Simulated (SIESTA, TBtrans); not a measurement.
# Green-function transport: biphenyldithiolate between adatoms on two Al(111) faces, 3 x 3 cell, part 2 of 2

Aim: how much does the transmission of biphenyldithiolate between adatoms on two Al(111) faces, 3 x 3 cell hang on the level of theory, and what does each level cost? The current runs along the third cell vector; the first and last atoms are layers of the leads.

SIESTA 5.4.2 and TBtrans 5.4.2; PBE, numerical atomic orbitals (DZP), PseudoDojo norm-conserving files converted to PSML; other levels are named step by step (the session's first sound run).

So far. Step 2 (Bulk run of the lead): SIESTA lists orbital radii in bohr. The longest on the lead's atoms, 7.97 bohr, is 4.22 Å, so two such orbitals overlap up to 8.43 Å; the nearest atoms of layers two apart are 9.47 Å apart. The projectors of the pseudopotentials let the Hamiltonian reach a little farther than the overlap. Step 3 (Self-consistent junction, 0 V, case PBE, DZP): This run is periodic; the leads' self-energies come in only at the next step.

### Step 4. T(E) at 0 V, case PBE, DZP

This step: PBE, numerical atomic orbitals (DZP), PseudoDojo norm-conserving files converted to PSML; Hamiltonian of the periodic cell between leads' self-energies (TBtrans 5.4.2).

T(E) comes from the Green function of the saved Hamiltonian with both leads attached, energy by energy.

Contents of TBT.fdf:

```
TS.Voltage 0 eV
TBT.HS DEV.TSHS
%block TBT.k
  4 0 0 0.0
  0 4 0 0.0
  0 0 1 0.0
%endblock TBT.k
%block TBT.Contour.line
  from -1.02 eV to 1.02 eV
  delta 0.04 eV
  method mid-rule
%endblock TBT.Contour.line
TBT.T.Bulk true
TBT.DOS.Gf true
TBT.T.Eig 3
TBT.Elecs.Eta 0.0001 eV
%include DEV.fdf
```

The run is started by

```
$ OMP_NUM_THREADS=1 mpirun -n 4 tbtrans TBT.fdf > dzp.tbt0.out
```

Log:

```text
[set-up: chosen lines alone; mixer, timer, moment and ruler lines and repeats of a warning are left out throughout]
                           *  WELCOME TO TBtrans  *
reinit: Reading from file TBT.fdf
reinit: System Label: DEV
tbt: Number of transport k-points = 10
tbt: Electronic temperature (reference)             =  300.0000 K
tbt: No applied bias
tbt:           >> Electrodes <<
tbt: >> Left
tbt:   Chemical shift                               =    0.000000 eV
tbt:   Electronic temperature                       =  300.000000 K
tbt:   Electrode self-energy imaginary Eta          =  0.1000E-03 eV
tbt: >> Right
tbt:   Chemical shift                               =    0.000000 eV
tbt:   Electronic temperature                       =  300.000000 K
tbt:   Electrode self-energy imaginary Eta          =  0.1000E-03 eV
ts:              >> TBtrans contour <<
 Left principal cell is extending out with 3456 elements:
    Atom 19 connects with atom 2
    Orbital 245 connects with orbital 24
    Hamiltonian value: |H(245,17574)|@R=2 =  0.108E-06 eV
    Overlap          :  S(245,17574)|@R=2 =   0.00
 Right principal cell is extending out with 3456 elements:
    Atom 2 connects with atom 19
    Orbital 24 connects with orbital 245
    Hamiltonian value: |H(24,26570)|@R=-2 =  0.108E-06 eV
    Overlap          :  S(24,26570)|@R=-2 =   0.00
Region (42): [A]-device
  [ 28 -- 69 ]
  [ 1 -- 27 ]
  [ 28 -- 34 ]
  [ 70 -- 96 ]
  [ 51 -- 69 ]
Region (4): [TRI] device region
tbt: [memory] sum of electrode and sparse: 74.451 MB
tbt: Estimated file size of DEV.TBT.nc: 2.329 MB
[...]
Currents (ensure entire Fermi function window):
Left -> Right, V [V] / I [A]:  0.00000     V /  0.00000     A
Left -> Right, V [V] / P [W]:  0.00000     V /  0.00000     W
```

Elapsed: 10 min, on 4 MPI ranks of Arm Neoverse V1, shared host; peak memory 0.61 GiB.

This step gave:

| Quantity | Value |
| --- | --- |
| transmission at the Fermi level | 0.002596 |
| open channels of the lead | 12.06 |
| conductance | 0.003037 G₀ |

One spin. The transmission by energy, zero at the Fermi level:

energy (eV), transmission and a bar:
```
   -1.000     0.0448 ##############################
   -0.920     0.0303 ####################
   -0.880     0.0258 #################
   -0.800     0.0196 ############
   -0.720     0.0150 #########
   -0.640     0.0113 ######
   -0.600     0.0095 #####
   -0.520     0.0073 ####
   -0.440     0.0077 ####
   -0.360     0.0041 #
   -0.320     0.0038 #
   -0.240     0.0036 #
   -0.160     0.0036 #
   -0.120     0.0039 #
   -0.080     0.0057 ##
   -0.040     0.0035 #
    0.000     0.0026 
    0.040     0.0026 
    0.120     0.0027 
    0.160     0.0028 
    0.240     0.0030 
    0.320     0.0035 #
    0.360     0.0033 #
    0.440     0.0024 
    0.520     0.0023 
    0.600     0.0026 
    0.640     0.0028 
    0.720     0.0031 #
    0.800     0.0033 #
    0.880     0.0033 #
    0.920     0.0034 #
    1.000     0.0037 #
```

At the mean Fermi level; k in fractions of b1, b2. Transmission by k:

```tsv
k1	k2	weight	t
-0.25	5.68e-18	0.125	0.0022
0	0	0.0625	0.004964
0.5	-1.14e-17	0.0625	1.30e-4
-0.25	0.25	0.125	0.00416
0	0.25	0.125	0.002471
0.25	0.25	0.125	0.002016
0.5	0.25	0.125	0.003523
-0.25	0.5	0.125	0.003664
0	0.5	0.0625	1.69e-4
0.5	0.5	0.0625	2.06e-4
```

One spin. The open channels of the lead by energy, zero at the Fermi level:

```tsv
energy (eV)	open channels of the lead
-1.000	11.3
-0.920	12.1
-0.800	12.1
-0.720	11.3
-0.600	12.1
-0.520	10.9
-0.440	10.9
-0.320	10.9
-0.240	11.7
-0.160	12.4
-0.040	12.1
0.000	12.1
0.040	12.1
0.160	11.3
0.240	12.4
0.320	12.1
0.440	12.1
0.520	12.4
0.600	12.4
0.720	12.4
0.800	13.9
0.920	14.7
1.000	15.1
```

The eigenchannel transmission by energy, zero at the Fermi level:

```tsv
energy (eV)	channel 1	channel 2
-1.000	0.0448	4.4e-6
-0.920	0.0303	4.0e-6
-0.880	0.0258	3.9e-6
-0.800	0.0196	3.6e-6
-0.720	0.0150	3.3e-6
-0.640	0.0113	3.2e-6
-0.600	0.00952	3.1e-6
-0.520	0.00733	3.0e-6
-0.440	0.00769	2.8e-6
-0.360	0.00407	2.4e-6
-0.320	0.00380	2.5e-6
-0.240	0.00360	2.7e-6
-0.160	0.00357	2.9e-6
-0.120	0.00394	3.3e-6
-0.040	0.00352	2.7e-6
0.000	0.00259	2.6e-6
0.040	0.00256	2.7e-6
0.120	0.00265	3.0e-6
0.160	0.00279	3.3e-6
0.240	0.00295	3.8e-6
0.320	0.00351	4.3e-6
0.360	0.00326	3.9e-6
0.440	0.00238	3.4e-6
0.520	0.00226	3.9e-6
0.600	0.00264	4.8e-6
0.640	0.00280	5.1e-6
0.720	0.00309	5.7e-6
0.800	0.00328	6.1e-6
0.880	0.00326	6.2e-6
0.920	0.00338	6.6e-6
1.000	0.00369	7.5e-6
```

The conductance is 0.00304 G0. That is a thermal mean; T at the Fermi level itself gives 0.00260 G0, and T(E) is not smooth near it. At the Fermi level one eigenchannel carries it, with T = 0.0026 (means over the transverse mesh). By hand: With G0 = 2e²/h = 77.48 µS, G = 0.00304 × 77.48 µS = 0.235 µS, a resistance of 4.25 MΩ a cell.

### Step 5. Self-consistent junction, 0 V, case basis SZP

This step: PBE, numerical atomic orbitals (SZP), PseudoDojo norm-conserving files converted to PSML; periodic run of the junction (SIESTA 5.4.2).

Changed here: basis SZP. A smaller basis is cheaper as a rule and a larger one more complete; the conductance shows what that is worth. The electrode was run again at this level first.

Contents of DEV.fdf:

```
SystemLabel DEV
NumberOfAtoms 96
NumberOfSpecies 4
%block ChemicalSpeciesLabel
  1 13 Al
  2 16 S
  3 1 H
  4 6 C
%endblock ChemicalSpeciesLabel
LatticeConstant 1.0 Ang
%block LatticeVectors
  8.570134 0.000000 0.000000
  4.285067 7.421954 0.000000
  0.000000 0.000000 34.302735
%endblock LatticeVectors
AtomicCoordinatesFormat Ang
%block AtomicCoordinatesAndAtomicSpecies
  0.000000 0.000000 1.166248 1
  1.428356 2.473985 1.166248 1
  2.856711 4.947969 1.166248 1
  2.856711 0.000000 1.166248 1
  4.285067 2.473985 1.166248 1
  5.713423 4.947969 1.166248 1
  5.713423 0.000000 1.166248 1
  7.141778 2.473985 1.166248 1
  8.570134 4.947969 1.166248 1
  1.428356 0.824662 3.498743 1
  2.856711 3.298646 3.498743 1
  4.285067 5.772631 3.498743 1
  4.285067 0.824662 3.498743 1
  5.713423 3.298646 3.498743 1
  7.141778 5.772631 3.498743 1
  7.141778 0.824662 3.498743 1
  8.570134 3.298646 3.498743 1
  9.998490 5.772631 3.498743 1
  2.856711 1.649323 5.831238 1
  4.285067 4.123308 5.831238 1
  5.713423 6.597292 5.831238 1
  5.713423 1.649323 5.831238 1
  7.141778 4.123308 5.831238 1
  8.570134 6.597292 5.831238 1
  8.570134 1.649323 5.831238 1
  9.998490 4.123308 5.831238 1
  11.426846 6.597292 5.831238 1
  4.285067 2.473985 7.930483 1
  3.097483 1.696144 9.611113 2
  4.468890 3.643555 11.305483 3
[... 60 atom lines left out ...]
  5.713423 1.649323 33.136488 1
  7.141778 4.123308 33.136488 1
  8.570134 6.597292 33.136488 1
  8.570134 1.649323 33.136488 1
  9.998490 4.123308 33.136488 1
  11.426846 6.597292 33.136488 1
%endblock AtomicCoordinatesAndAtomicSpecies
XC.Functional GGA
XC.Authors PBE
PAO.BasisSize SZP
PAO.EnergyShift 0.01 Ry
PAO.SplitNorm 0.15
Mesh.Cutoff 250 Ry
ElectronicTemperature 300 K
Spin non-polarized
MaxSCFIterations 200
SCF.MustConverge true
SCF.DM.Tolerance 0.0001
SCF.H.Tolerance 0.001 eV
SCF.Mixer.Method Pulay
SCF.Mixer.Weight 0.05
SCF.Mixer.History 10
WriteMullikenPop 1
%block kgrid.MonkhorstPack
  4 0 0 0.0
  0 4 0 0.0
  0 0 2 0.0
%endblock kgrid.MonkhorstPack
%block TS.Elecs
  Left
  Right
%endblock TS.Elecs
%block TS.Elec.Left
  HS ELEC.TSHS
  chemical-potential Left
  semi-inf-direction -A3
  electrode-position 1
  bulk false
  Eta 0.0001 eV
  Out-of-core true
  tbt.Out-of-core false
%endblock TS.Elec.Left
%block TS.Elec.Right
  HS ELEC.TSHS
  chemical-potential Right
  semi-inf-direction +A3
  electrode-position end -1
  bulk false
  Eta 0.0001 eV
  Out-of-core true
  tbt.Out-of-core false
%endblock TS.Elec.Right
%block TS.ChemPots
  Left
  Right
%endblock TS.ChemPots
%block TS.ChemPot.Left
  mu V/2
  contour.eq
    begin
      C-Left
      T-Left
    end
%endblock TS.ChemPot.Left
%block TS.Contour.C-Left
  part circle
  from -40.0 eV + V/2 to -10 kT + V/2
  points 25
  method g-legendre
%endblock TS.Contour.C-Left
%block TS.Contour.T-Left
  part tail
  from prev to inf
  points 10
  method g-fermi
%endblock TS.Contour.T-Left
%block TS.ChemPot.Right
  mu -V/2
  contour.eq
    begin
      C-Right
      T-Right
    end
%endblock TS.ChemPot.Right
%block TS.Contour.C-Right
  part circle
  from -40.0 eV - V/2 to -10 kT - V/2
  points 25
  method g-legendre
%endblock TS.Contour.C-Right
%block TS.Contour.T-Right
  part tail
  from prev to inf
  points 10
  method g-fermi
%endblock TS.Contour.T-Right
TS.Elecs.Neglect.Principal true
TS.Contours.Eq.Pole 2.5 eV
%block TS.Contours.nEq
  neq
%endblock TS.Contours.nEq
%block TS.Contour.nEq.neq
  part line
  from -|V|/2 - 5 kT to |V|/2 + 5 kT
  delta 0.02 eV
  method mid-rule
%endblock TS.Contour.nEq.neq
SaveElectrostaticPotential true
DM.UseSaveDM true
SolutionMethod diagon
TS.HS.Save true
```

The run is started by

```
$ OMP_NUM_THREADS=1 mpirun -n 4 siesta DEV.fdf > szp.scf0.out
```

Log:

```text
[...]
initatomlists: Number of atoms, orbitals, and projectors:     96   824  1504
siesta: k-grid: Number of k-points = 23
Attempting to read DM from file... Failed...
InitMesh: MESH = 72 x 72 x 360 = 1866240
[...]
iscf     Eharris(eV)        E_KS(eV)     FreeEng(eV)     dDmax    Ef(eV) dHmax(eV)
[...]
scf:   17    -7306.365660    -7306.365662    -7306.419795  0.000113 -4.649263  0.002477
   scf:   18    -7306.365662    -7306.365662    -7306.419796  0.000018 -4.649266  0.002010
   scf:   19    -7306.365658    -7306.365660    -7306.419797  0.000035 -4.649397  0.001714
   scf:   20    -7306.365655    -7306.365658    -7306.419797  0.000024 -4.649395  0.000988
[...]
SCF Convergence by DM+H criterion
max |DM_out - DM_in|         :     0.0000243463
max |H_out - H_in|      (eV) :     0.0009878945
SCF cycle converged after 20 iterations
siesta:         Total =   -7306.365658
siesta:         Fermi =      -4.649395
dhscf: Vacuum level (max, mean) =    0.596544    0.135604 eV
Job completed
```

Wall time 8.4 min (4 MPI ranks); peak memory 2.1 GiB.

Numbers from this step:

```
free energy  : -7306.4198 eV
Fermi energy : -4.649 eV
orbitals     : 824
```

The largest force on an atom between the electrode layers is 2.4 eV/Å, so this geometry lies well off its minimum at this level.

### Step 6. Transmission at zero bias, case basis SZP

This step: PBE, numerical atomic orbitals (SZP), PseudoDojo norm-conserving files converted to PSML; Hamiltonian of the periodic cell between leads' self-energies (TBtrans 5.4.2).

TBT.fdf is that of step 4.

The run is started by

```
$ OMP_NUM_THREADS=1 mpirun -n 4 tbtrans TBT.fdf > szp.tbt0.out
```

Log:

```text
[set-up: chosen lines alone; mixer, timer, moment and ruler lines and repeats of a warning are left out throughout]
                           *  WELCOME TO TBtrans  *
reinit: Reading from file TBT.fdf
reinit: System Label: DEV
tbt: Number of transport k-points = 10
tbt: Electronic temperature (reference)             =  300.0000 K
tbt: No applied bias
tbt:           >> Electrodes <<
tbt: >> Left
tbt:   Chemical shift                               =    0.000000 eV
tbt:   Electronic temperature                       =  300.000000 K
[...]
Overlap          :  S(169,12166)|@R=2 =   0.00
 Right principal cell is extending out with 3456 elements:
    Atom 2 connects with atom 19
    Orbital 16 connects with orbital 169
    Hamiltonian value: |H(16,18394)|@R=-2 =  0.108E-06 eV
    Overlap          :  S(16,18394)|@R=-2 =   0.00
Region (42): [A]-device
  [ 28 -- 69 ]
  [ 1 -- 27 ]
  [ 28 -- 34 ]
  [ 70 -- 96 ]
  [ 51 -- 69 ]
Region (4): [TRI] device region
tbt: [memory] sum of electrode and sparse: 42.055 MB
tbt: Estimated file size of DEV.TBT.nc: 1.626 MB
[...]
Currents (ensure entire Fermi function window):
Left -> Right, V [V] / I [A]:  0.00000     V /  0.00000     A
Left -> Right, V [V] / P [W]:  0.00000     V /  0.00000     W
```

The job ended after 3.5 min (4 MPI ranks; peak memory 0.4 GiB).

Numbers from this step:

```
transmission at the Fermi level : 0.002608
conductance                     : 0.002931 G₀
```

One spin. The transmission by energy, zero at the Fermi level:

```tsv
energy (eV)	transmission
-1.000	0.0171
-0.960	0.0149
-0.880	0.0121
-0.840	0.0112
-0.800	0.0104
-0.720	0.00869
-0.680	0.00787
-0.640	0.00702
-0.560	0.00543
-0.520	0.00498
-0.440	0.00522
-0.400	0.00415
-0.360	0.00323
-0.280	0.00304
-0.240	0.00306
-0.200	0.00314
-0.120	0.00399
-0.080	0.00531
-0.040	0.00298
0.000	0.00261
0.040	0.00265
0.080	0.00275
0.120	0.00294
0.200	0.00342
0.240	0.00358
0.280	0.00384
0.320	0.00446
0.360	0.00395
0.400	0.00339
0.440	0.00319
0.520	0.00332
0.560	0.00376
0.640	0.00457
0.680	0.00497
0.720	0.00537
0.800	0.00612
0.840	0.00639
0.880	0.00663
0.960	0.00789
1.000	0.00871
```

The conductance is 0.00293 G0, 3.5 % under that of the case PBE, DZP. That is a thermal mean; T at the Fermi level itself gives 0.00261 G0, and T(E) is not smooth near it. At the Fermi level one eigenchannel carries it, with T = 0.0026 (means over the transverse mesh).

### Step 7. The ladder of levels

This step: transmission of one junction over levels of basis, functional and code, with cost (SIESTA post-processed).

The levels are set side by side. They share one geometry, unless a row names other leads, so they differ by the settings that each row names.

Times from shared hosts. Ladder, by row:

```tsv
level	program	T at E_F, sum over listed spins	conductance (G0)	r.m.s. of T(E) from the first row	core-minutes, all zero-bias steps
PBE, DZP	TBtrans	0.002596	0.003037	0	118.7
basis SZP	TBtrans	0.002608	0.002931	0.006592	49.57
```

1e-10 stands for smaller values and for energies where a level's lead has no channel. Table of transmission by energy, zero at the Fermi level:

```tsv
energy (eV)	PBE, DZP	basis SZP
-1.000	0.0448	0.0171
-0.960	0.0363	0.0149
-0.880	0.0258	0.0121
-0.840	0.0224	0.0112
-0.800	0.0196	0.0104
-0.720	0.0150	0.00869
-0.680	0.0132	0.00787
-0.640	0.0113	0.00702
-0.560	0.00831	0.00543
-0.520	0.00733	0.00498
-0.440	0.00769	0.00522
-0.400	0.00495	0.00415
-0.360	0.00407	0.00323
-0.280	0.00366	0.00304
-0.240	0.00361	0.00306
-0.200	0.00357	0.00314
-0.120	0.00394	0.00399
-0.080	0.00570	0.00531
-0.040	0.00352	0.00298
0.000	0.00260	0.00261
0.040	0.00257	0.00265
0.080	0.00259	0.00275
0.120	0.00265	0.00294
0.200	0.00291	0.00342
0.240	0.00296	0.00358
0.280	0.00303	0.00384
0.320	0.00352	0.00446
0.360	0.00326	0.00395
0.400	0.00259	0.00339
0.440	0.00238	0.00319
0.520	0.00226	0.00332
0.560	0.00247	0.00376
0.640	0.00280	0.00457
0.680	0.00295	0.00497
0.720	0.00309	0.00537
0.800	0.00328	0.00612
0.840	0.00332	0.00639
0.880	0.00327	0.00663
0.960	0.00353	0.00789
1.000	0.00370	0.00871
```

### Step 8. Results

| Item | Value |
| --- | --- |
| conductance, PBE, DZP | 0.00304 G₀ |
| conductance, basis SZP | 0.00293 G₀ |

In words: The conductance is 0.00304 G0 by PBE, DZP and spans 0.00293 (basis SZP) to 0.00304 G0 (PBE, DZP) over the 2 levels of the ladder counted here; side tests aren't counted. So the choice hardly matters here. Among rungs that give a conductance the cost spans 50 to 119 core-minutes on shared hosts, where costs within about 30 % count as alike and the number of cycles enters too; among the ladder's rungs the cheapest within 10 % of the conductance by PBE, DZP is basis SZP, a match at the Fermi level that need not hold over the whole curve. The geometry stands as built, unrelaxed; at zero bias the first case bears forces up to 1.3 eV/Å on atoms away from the electrode layers. Semilocal functionals misplace molecular levels, as a rule towards the Fermi level. The lower face lies in the electrode layer itself, so the junction's own Hamiltonian is kept there and the leads enter by their self-energies alone. In the case PBE, DZP T(E) doesn't run one way near the Fermi level; it lies from 0.0026 to 0.0057 within 0.08 eV. The transverse mesh and the energy step were not refined, so the conductance is not shown to be converged. The end rings of the molecule stand 54° apart in this geometry, which weakens the π coupling along it. Of the session's 7 records, 1 is not shown: repeated electrode runs and relaxations, cycles of the same form as earlier ones, some side tests of settings, or summaries that rest on unsound runs.

[Logs are printed without paths, hosts, clocks, repeated set-up lines and the standing remarks that a program may print on its own settings, such as how far it seeks lower states.]

[Hosts, paths, dates, database ids (printed as entryN), source tags and the programs' standing remarks are cut or masked in the printed files.]

[The hand estimate by Mott's formula is printed only where it lies within 25 % of the full integral.]
